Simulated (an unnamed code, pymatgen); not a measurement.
**BaTi3Ni: how the pattern answers strain component xy (engineering shear)**

Space group I4mm (no. 107), a = 4.2577 Å, c = 11.9014 Å.

| site | atom | x | y | z |
| --- | --- | --- | --- | --- |
| 2a | Ba | 1/2 | 1/2 | 0.4962 |
| 2a | Ni | 1/2 | 1/2 | 0.1205 |
| 2a | Ti | 0 | 0 | 0.3895 |
| 4b | Ti | 1/2 | 0 | 0.2384 |

A made-up structure: cell and coordinates come from a PBE relaxation of a made-up starting structure.

Simulated with pymatgen: kinematic powder X-ray diffraction, neutral independent atoms without anomalous dispersion, Lorentz-polarisation factor of an unpolarised beam without monochromator; isotropic B of 0.36 Å² (Ba), 0.36 Å² (Ni) and 0.33 Å² (Ti).

Radiation: Cu Kα1 X-rays, λ = 1.54056 Å; lines of intensity 1 or more. The frame has x along a, y in the ab plane and z along c*. The series: strain component xy (engineering shear), fractional coordinates held.

Lines within 0.002° are merged and each list is scaled to its strongest, cut at its first lines and, in the strained lists, at 1. Unstrained pattern:

| 2θ (°) | d (Å) | I | hkl |
| --- | --- | --- | --- |
| 14.875 | 5.9507 | 8.3 | 002 |
| 22.156 | 4.0089 | 12.0 | 101 |
| 29.648 | 3.0106 | 26.9 | 110 |
| 30.008 | 2.9753 | 8.9 | 004 |
| 30.780 | 2.9025 | 85.7 | 103 |
| 33.325 | 2.6864 | 100.0 | 112 |
| 42.425 | 2.1288 | 49.9 | 200 |
| 42.690 | 2.1163 | 3.9 | 114 |
| 43.523 | 2.0776 | 42.0 | 105 |
| 45.199 | 2.0044 | 2.5 | 202 |
| 48.370 | 1.8802 | 3.3 | 211 |
| 52.835 | 1.7313 | 6.7 | 204 |
| 53.323 | 1.7166 | 33.5 | 213 |
| 55.426 | 1.6564 | 14.8 | 116 |
| 58.397 | 1.5790 | 2.6 | 107 |
| 61.555 | 1.5053 | 15.0 | 220 |
| 62.366 | 1.4877 | 6.2 | 008 |
| 62.403 | 1.4869 | 26.6 | 215 |
| 69.794 | 1.3464 | 4.3 | 310 |
| 69.985 | 1.3432 | 2.8 | 224 |

Strain -0.01: cell a = 4.2577 Å, b = 4.2577 Å, c = 11.9014 Å, α = 90.00°, β = 90.00°, γ = 90.57°; space group Fmm2.

```tsv
2θ (°)	I	hkl
14.875	9.8	002
22.157	14.0	101
29.497	15.9	1 -1 0
29.801	15.5	110
30.008	10.4	004
30.781	100.0	103
33.189	59.0	1 -1 2
33.462	57.7	112
42.427	58.3	200
42.580	2.3	1 -1 4
42.801	2.2	114
43.524	49.0	105
45.201	2.9	202
48.171	1.9	2 -1 1
48.572	1.9	211
52.836	7.8	204
53.138	19.8	2 -1 3
53.512	19.4	213
55.335	8.7	1 -1 6
55.517	8.6	116
58.398	3.1	107
61.216	8.9	2 -2 0
61.898	8.6	220
62.235	15.7	2 -1 5
62.366	7.2	008
62.574	15.4	215
```

Strain -0.03: cell a = 4.2582 Å, b = 4.2582 Å, c = 11.9014 Å, α = 90.00°, β = 90.00°, γ = 91.72°; space group Fmm2.

```
2θ (°)      I     hkl
14.875    9.8     002
22.162   14.0     101
29.200   16.3  1 -1 0
30.008   10.4     004
30.110   15.1     110
30.785  100.0     103
32.922   60.4  1 -1 2
33.742   56.4     112
42.364    2.3  1 -1 4
42.440   58.2     200
43.028    2.2     114
43.527   49.0     105
45.213    2.9     202
47.782    2.0  2 -1 1
48.986    1.9     211
52.776   20.2  2 -1 3
52.848    7.8     204
53.898   18.9     213
55.158    8.8  1 -1 6
55.705    8.5     116
58.400    3.1     107
60.549    9.2  2 -2 0
61.908   15.9  2 -1 5
62.366    7.2     008
62.597    8.3     220
62.924   15.1     215
```

At strain -0.03, 112 at 33.325° splits into 32.922° (1 -1 2) and 33.742° (112); 103 at 30.780° hardly moves; 200 at 42.425° moves to 42.440°; 105 at 43.523° hardly moves. The symmetry falls from I4mm to Fmm2. A line shifts by Δ(2θ) = −2 tan θ Δd/d, more at high angle for equal Δd/d.

Measured cost of this study's runs, whether or not they are used above (BaTi3Ni), all on 4 threads of Arm Neoverse V2, shared host:

| program | run | level | atoms | k-mesh | cutoff | runs | wall time |
| --- | --- | --- | --- | --- | --- | --- | --- |
| pymatgen | X-ray powder pattern | – | – | – | – | 2 | 0.94 s each |
| unnamed code | cell relaxation | PBE, spin-polarised | 5 | 9×9×9 | 420 eV | 1 | 5 min |

[Logs are printed without paths, hosts, clocks, repeated set-up lines and the standing remarks that a program may print on its own settings, such as how far it seeks lower states.]

[A formula made up here can match a known compound.]
